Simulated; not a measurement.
# Simulated STM of Au(111)-(2x1)-Sb, fcc site, part 2 of 2

Aim: Tersoff-Hamann images and vacuum spectra of Au(111)-(2x1)-Sb, fcc site.

Plane-wave DFT, LDA, built-in PAW (the session's first sound run).

So far, work function, upper face (eV): step 2 (relaxing the slab, LDA) 4.26; step 3 (band densities for the images, LDA) 4.29; step 4 (another functional: hamiltonian.xc = "pbe") 4.05.

## (5) Another functional: hamiltonian.xc = "rpbe"

This step: plane-wave DFT, RPBE, built-in PAW; Tersoff-Hamann images, but for the change named below.

The geometry is kept and the functional is RPBE; other changes against the main runs: but for the change named below files.

The input, input.yaml:

```yaml
crystal:
  lattice:
    - [5.7699913345, 0.0, 0.0]
    - [1.4424978336, 2.4984795376, 0.0]
    - [0.0, 0.0, 26.3230030982]
  atoms:
    - { symbol: Au, position: [0.0, 0.0, 0.3229114842] }
    - { symbol: Au, position: [0.5, 0.0, 0.3229114842] }
    - { symbol: Au, position: [0.16666667, 0.33333333, 0.4123993398] }
    - { symbol: Au, position: [0.66666667, 0.33333333, 0.4123993398] }
    - { symbol: Au, position: [0.3322650448, 0.6693660678, 0.4994536615] }
    - { symbol: Au, position: [0.8343620526, 0.667029519, 0.5008068692] }
    - { symbol: Au, position: [-0.0107037821, 0.0133332641, 0.5905898456] }
    - { symbol: Au, position: [0.5097648619, -0.0069224819, 0.5875587714] }
    - { symbol: Sb, position: [0.2114519686, 0.2911590494, 0.6712684718] }
kpoints:
  mp_grid: { grid: [12, 24, 1] }
hamiltonian:
  xc: rpbe
scf:
  occupations: { method: fermi_dirac, width: 0.05 }
  convergence: { dr2_threshold: 1.0e-09 }
  n_extra_bands: 20
efield:
  axis: 3
  dipole_correction: true
  ramp_position: 0.97
  ramp_width: 0.06
output:
  band_densities: [{ e_range: [-0.5, 0] }, { e_range: [0, 0.5] }]
  write_potential: true
  write_density: true
  volumetric_format: npy
```

Run with:

```
dft run input.yaml --threads 4 --pin off --max-ram 6144MiB --backend cpu --events-out ev --progress --plain --runs-dir out
```

Wall time 7.2 min (4 threads of Arm Neoverse N1, shared host); peak memory 5.3 GiB; 29 min of CPU time.

Numbers from this step:

| Item | Value |
| --- | --- |
| energy at zero smearing | -111799.5700 eV |
| work function, upper face | 3.948 eV |
| work function, lower face | 4.940 eV |
| dipole along the normal | 0.07900 e·Å |
| decay constant at -0.5 V | 1.184 Å⁻¹ |
| decay constant at +0.5 V | 1.090 Å⁻¹ |
| step between the vacuum levels | -0.9916 eV |

Tip height over the top atom over a1 and a2. Constant current at the density 2.639e-05 e/Å^3, sample bias -0.5 V.

Values in Å, 12 rows by 16 columns, each cell a mean:
```
3.51 3.55 3.58 3.60 3.61 3.60 3.58 3.53 3.45 3.37 3.30 3.26 3.27 3.33 3.40 3.46
3.54 3.56 3.58 3.58 3.58 3.57 3.55 3.51 3.44 3.37 3.30 3.27 3.29 3.35 3.42 3.49
3.56 3.59 3.59 3.58 3.56 3.54 3.52 3.48 3.41 3.35 3.29 3.27 3.30 3.37 3.45 3.51
3.60 3.62 3.62 3.60 3.57 3.53 3.49 3.44 3.38 3.32 3.27 3.25 3.30 3.38 3.47 3.54
3.62 3.65 3.65 3.63 3.59 3.54 3.49 3.43 3.35 3.29 3.24 3.23 3.28 3.37 3.47 3.55
3.63 3.66 3.68 3.66 3.62 3.57 3.50 3.43 3.34 3.27 3.21 3.20 3.26 3.36 3.46 3.55
3.63 3.67 3.69 3.69 3.66 3.60 3.53 3.45 3.34 3.26 3.19 3.17 3.23 3.33 3.44 3.54
3.61 3.67 3.70 3.70 3.68 3.63 3.56 3.48 3.37 3.27 3.19 3.15 3.20 3.30 3.41 3.51
3.59 3.65 3.69 3.70 3.69 3.65 3.59 3.51 3.39 3.29 3.20 3.15 3.19 3.27 3.38 3.48
3.55 3.62 3.66 3.69 3.68 3.66 3.61 3.54 3.43 3.32 3.23 3.17 3.19 3.26 3.36 3.45
3.53 3.59 3.63 3.66 3.67 3.65 3.61 3.55 3.45 3.35 3.26 3.20 3.21 3.27 3.35 3.44
3.51 3.56 3.60 3.63 3.64 3.63 3.60 3.55 3.46 3.37 3.28 3.23 3.24 3.30 3.37 3.44
```
Columns: a1 from 0 to 0.95; rows upwards: a2 from 0 to 0.95.

Tip height over the top atom over a1 and a2. Constant current at the density 5.421e-05 e/Å^3, sample bias +0.5 V.

Values in Å, 12 rows by 16 columns, each cell a mean:
```
3.53 3.58 3.61 3.63 3.64 3.62 3.57 3.51 3.41 3.32 3.24 3.21 3.24 3.31 3.39 3.46
3.55 3.58 3.61 3.62 3.62 3.59 3.55 3.49 3.40 3.32 3.25 3.22 3.26 3.34 3.42 3.49
3.58 3.61 3.62 3.62 3.61 3.58 3.53 3.47 3.39 3.30 3.24 3.22 3.27 3.36 3.44 3.52
3.61 3.64 3.65 3.64 3.61 3.57 3.52 3.45 3.36 3.28 3.22 3.21 3.27 3.36 3.46 3.54
3.63 3.66 3.67 3.66 3.62 3.58 3.52 3.44 3.35 3.27 3.20 3.19 3.25 3.36 3.46 3.55
3.64 3.68 3.69 3.68 3.65 3.59 3.52 3.44 3.34 3.25 3.18 3.16 3.23 3.34 3.45 3.55
3.63 3.68 3.71 3.71 3.67 3.62 3.54 3.46 3.34 3.24 3.17 3.14 3.20 3.31 3.43 3.54
3.62 3.68 3.71 3.71 3.69 3.64 3.57 3.48 3.35 3.25 3.17 3.13 3.18 3.28 3.40 3.51
3.59 3.66 3.70 3.71 3.69 3.65 3.58 3.49 3.37 3.26 3.17 3.13 3.16 3.25 3.37 3.48
3.56 3.63 3.68 3.70 3.69 3.66 3.60 3.51 3.39 3.29 3.19 3.14 3.17 3.24 3.35 3.45
3.54 3.61 3.66 3.68 3.68 3.65 3.60 3.52 3.41 3.30 3.21 3.17 3.18 3.25 3.34 3.44
3.52 3.59 3.63 3.66 3.66 3.64 3.59 3.52 3.41 3.32 3.23 3.19 3.21 3.28 3.36 3.44
```
Columns: a1 from 0 to 0.95; rows upwards: a2 from 0 to 0.95.

The work function comes to 3.95 eV, -0.34 eV from the first level.

## (6) Varying the input

This step: plane-wave DFT, LDA, built-in PAW; Tersoff-Hamann images.

A run with a changed input: it repeats the earlier run that gave the images with kpoints.mp_grid.grid from [12, 24, 1] to [3, 6, 1]; its output block differs too.

Changes to input.yaml since step 5:

```diff
@@ -16,5 +16,5 @@
 kpoints:
-  mp_grid: { grid: [12, 24, 1] }
+  mp_grid: { grid: [3, 6, 1] }
 hamiltonian:
-  xc: rpbe
+  xc: lda
 scf:
```

It took 29 s on 4 threads; peak memory 1.3 GiB.

| quantity | this run | earlier run | difference |
| --- | --- | --- | --- |
| work function, upper face (eV) | 4.331 | 4.292 | 0.040 |
| work function, lower face (eV) | 5.501 | 5.543 | -0.041 |
| dipole along the normal (e·Å) | 0.09321 | 0.09965 | -0.0064 |
| decay constant at -0.5 V (Å⁻¹) | 1.238 | 1.244 | -0.0059 |
| corrugation at -0.5 V, setpoint from 3.5 Å (Å) | 0.2997 | 0.5390 | -0.24 |
| decay constant at +0.5 V (Å⁻¹) | 1.159 | 1.152 | 0.0070 |
| corrugation at +0.5 V, setpoint from 3.5 Å (Å) | 0.5296 | 0.5673 | -0.038 |

What moves beyond 0.01 in its unit (for the dipole 0.5 % and 5e-5 e·Å, for corrugations under 0.1 Å a tenth of their size): corrugation at -0.5 V, setpoint from 3.5 Å (-0.239 Å), dipole along the normal (-0.00643 e·Å), work function, lower face (-0.0411 eV), work function, upper face (+0.0396 eV) and corrugation at +0.5 V, setpoint from 3.5 Å (-0.0377 Å).

The change shows in the results, which are not taken further.

## (7) A changed input: scf.algorithm = "density_mixing"

Another changed input: it repeats the earlier run that gave the images with scf.algorithm to density_mixing; its output block differs too.

Changes to input.yaml since step 6:

```diff
@@ -16,3 +16,3 @@
 kpoints:
-  mp_grid: { grid: [3, 6, 1] }
+  mp_grid: { grid: [12, 24, 1] }
 hamiltonian:
@@ -23,2 +23,3 @@
   n_extra_bands: 20
+  algorithm: density_mixing
 efield:
```

The job ended after 7.1 min (4 threads; peak memory 5.3 GiB; 28 min of CPU time).

Numbers from this step:

```yaml
energy_at_zero_smearing: -109253.6248 eV
work_function_upper_face: 4.292 eV
work_function_lower_face: 5.543 eV
dipole_along_the_normal: 0.09965 e·Å
decay_constant_at_minus_0p5_v: 1.244 Å⁻¹
decay_constant_at_plus_0p5_v: 1.152 Å⁻¹
step_between_the_vacuum_levels: -1.251 eV
```

Tip height over the top atom over a1 and a2. Constant current at the density 2.223e-05 e/Å^3, sample bias -0.5 V.

Values in Å, 12 rows by 16 columns, each cell a mean:
```
3.51 3.55 3.58 3.60 3.61 3.60 3.58 3.53 3.46 3.38 3.30 3.26 3.27 3.32 3.39 3.46
3.53 3.56 3.58 3.59 3.58 3.57 3.55 3.51 3.44 3.37 3.30 3.27 3.29 3.35 3.42 3.48
3.56 3.58 3.59 3.58 3.57 3.55 3.52 3.49 3.42 3.36 3.30 3.27 3.30 3.37 3.44 3.51
3.59 3.61 3.62 3.60 3.58 3.54 3.50 3.46 3.39 3.33 3.28 3.25 3.29 3.37 3.46 3.53
3.61 3.64 3.65 3.63 3.60 3.55 3.50 3.44 3.37 3.30 3.25 3.23 3.28 3.37 3.46 3.54
3.62 3.66 3.67 3.66 3.62 3.57 3.51 3.44 3.36 3.28 3.23 3.21 3.26 3.35 3.45 3.54
3.61 3.66 3.69 3.68 3.65 3.60 3.54 3.46 3.36 3.27 3.21 3.18 3.23 3.32 3.43 3.53
3.60 3.66 3.69 3.70 3.67 3.63 3.57 3.49 3.38 3.28 3.20 3.17 3.21 3.30 3.40 3.51
3.58 3.64 3.68 3.70 3.68 3.65 3.59 3.51 3.40 3.30 3.21 3.17 3.19 3.28 3.38 3.48
3.55 3.61 3.66 3.68 3.68 3.66 3.61 3.54 3.43 3.33 3.24 3.18 3.20 3.27 3.36 3.45
3.52 3.58 3.63 3.66 3.67 3.65 3.61 3.55 3.45 3.35 3.27 3.21 3.22 3.28 3.36 3.44
3.51 3.56 3.60 3.63 3.64 3.63 3.60 3.55 3.46 3.37 3.29 3.23 3.24 3.30 3.37 3.44
```
Columns: a1 from 0 to 0.95; rows upwards: a2 from 0 to 0.95.

Tip height over the top atom over a1 and a2. Constant current at the density 4.378e-05 e/Å^3, sample bias +0.5 V.

Ten even steps from '_' (3.14 Å) to '@' (3.71 Å):
```
**####%%%%%%%%%%##**++--::......::--==++
**####%%%%%%%%####**==--::......::--==++
**####%%%%%%%%##**++==--::....::--==++**
####%%%%%%%%####**++==--::....::--==++**
##%%%%%%%%%%####**++==--::....::--==++**
##%%%%%%%%%%####**++==--::....::--==++##
%%%%%%%%%%%%####**++==::......::--==**##
%%%%@@@@%%%%####**++--::........--==**##
%%@@@@@@@@%%%%##**++--::..____..::==**##
%%@@@@@@@@@@%%##**++--::..____..::==++##
%%@@@@@@@@@@%%##**++--::..____..::==++##
%%@@@@@@@@@@%%##**++==::..______::--++##
%%@@@@@@@@@@%%%%**++==::..______..--++**
##%%@@@@@@@@@@%%##++==::..______..--==**
##%%@@@@@@@@@@%%##**==::..______..::==**
##%%@@@@@@@@@@%%##**==--..______..::==++
**%%%%@@@@@@@@%%##**==--..______..::==++
**##%%@@@@@@@@%%##**++--::..____..::==++
**##%%%%@@@@%%%%##**++--::..__....::==++
**##%%%%%%@@%%%%##**++--::......::--==++
```
Columns: a1 from 0 to 0.95; rows upwards: a2 from 0 to 0.95.

| quantity | this run | earlier run | difference |
| --- | --- | --- | --- |
| work function, upper face (eV) | 4.292 | 4.292 | 5.7e-11 |
| work function, lower face (eV) | 5.543 | 5.543 | -7.4e-11 |
| dipole along the normal (e·Å) | 0.09965 | 0.09965 | -1.0e-11 |
| decay constant at -0.5 V (Å⁻¹) | 1.244 | 1.244 | 4.2e-13 |
| corrugation at -0.5 V, setpoint from 3.5 Å (Å) | 0.5390 | 0.5390 | -3.3e-13 |
| decay constant at +0.5 V (Å⁻¹) | 1.152 | 1.152 | 2.5e-7 |
| corrugation at +0.5 V, setpoint from 3.5 Å (Å) | 0.5673 | 0.5673 | 4.1e-8 |

Nothing in the table moves by 0.01 in its unit (for the dipole 0.5 % and 5e-5 e·Å).

## (8) Outcome

```json
{
  "work function": "4.29 eV",
  "filled states, sample bias -0.1 V, setpoint the mean density at 3.5 Å": "corrugation 0.46 Å, highest over Sb",
  "filled states, sample bias -0.5 V, setpoint the mean density at 3.5 Å": "corrugation 0.54 Å, highest over Sb",
  "filled states, sample bias -1 V, setpoint the mean density at 3.5 Å": "corrugation 0.52 Å, highest over Sb",
  "empty states, sample bias +0.1 V, setpoint the mean density at 3.5 Å": "corrugation 0.65 Å, highest over Sb",
  "empty states, sample bias +0.5 V, setpoint the mean density at 3.5 Å": "corrugation 0.57 Å, highest over Sb",
  "empty states, sample bias +1 V, setpoint the mean density at 3.5 Å": "corrugation 0.47 Å, highest over Sb"
}
```

**Reading.** The bright spots lie over Sb in the filled states and over Sb in the empty states, with corrugations from 0.46 to 0.65 Å. Between 3 and 5 Å the density falls as exp(−2κz) with κ from 1.12 to 1.24 Å⁻¹, so the current drops by a factor of 9.4 to 12 per ångström. Windows of 0.1 eV or less hold few states of the mesh, so their images are sensitive to sampling. The Tersoff-Hamann model takes an s-wave tip and leaves out forces between tip and sample. The in-plane cell was held at the value typed in, not relaxed. Spin-orbit coupling is left out, which matters for the bands of elements this heavy.

[Logs are printed without paths, hosts, clocks, repeated set-up lines and the standing remarks that a program may print on its own settings, such as how far it seeks lower states.]

[Hosts, paths, dates, database ids (printed as entryN), source tags and the programs' standing remarks are cut or masked in the printed files.]
